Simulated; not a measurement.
Records of electronic-structure calculations.

```
! title: CuAs3 (built on the sites of a database entry of Sb3Au): relaxing the cell for a phonon run
! method: DFT PBEsol, scalar-relativistic, plane waves, PAW
! program: unnamed code
! settings of one run: cutoff 420 eV, 10×10×10 k-mesh, Methfessel-Paxton occupations, smearing width 0.15 eV
! cost: 4 runs, 9.3 s in all on 8 threads of Arm Neoverse V2, shared host (the runs of this entry)
! notes: The structure was built from a prototype and need not be the compound’s stable phase. The starting cell was built on a prototype and not taken from a measurement, so the phase need not exist.
! space group after relaxation (within 0.01 Å): Im-3m
! lattice constant a: 5.179 Å
! lattice constant b: 5.179 Å
! lattice constant c: 5.179 Å
! volume per atom: 17.4 Å³
CELL_PARAMETERS angstrom
-2.58949 2.58949 2.58949
2.58949 -2.58949 2.58949
2.58949 2.58949 -2.58949
ATOMIC_POSITIONS crystal
As 0.00000 0.50000 0.50000
As 0.50000 0.00000 0.50000
As 0.50000 0.50000 0.00000
Cu 0.00000 0.00000 0.00000
```

[Logs are printed without paths, hosts, clocks, repeated set-up lines and the standing remarks that a program may print on its own settings, such as how far it seeks lower states.]

[Hosts, paths, dates, database ids (printed as entryN), source tags and the programs' standing remarks are cut or masked in the printed files.]
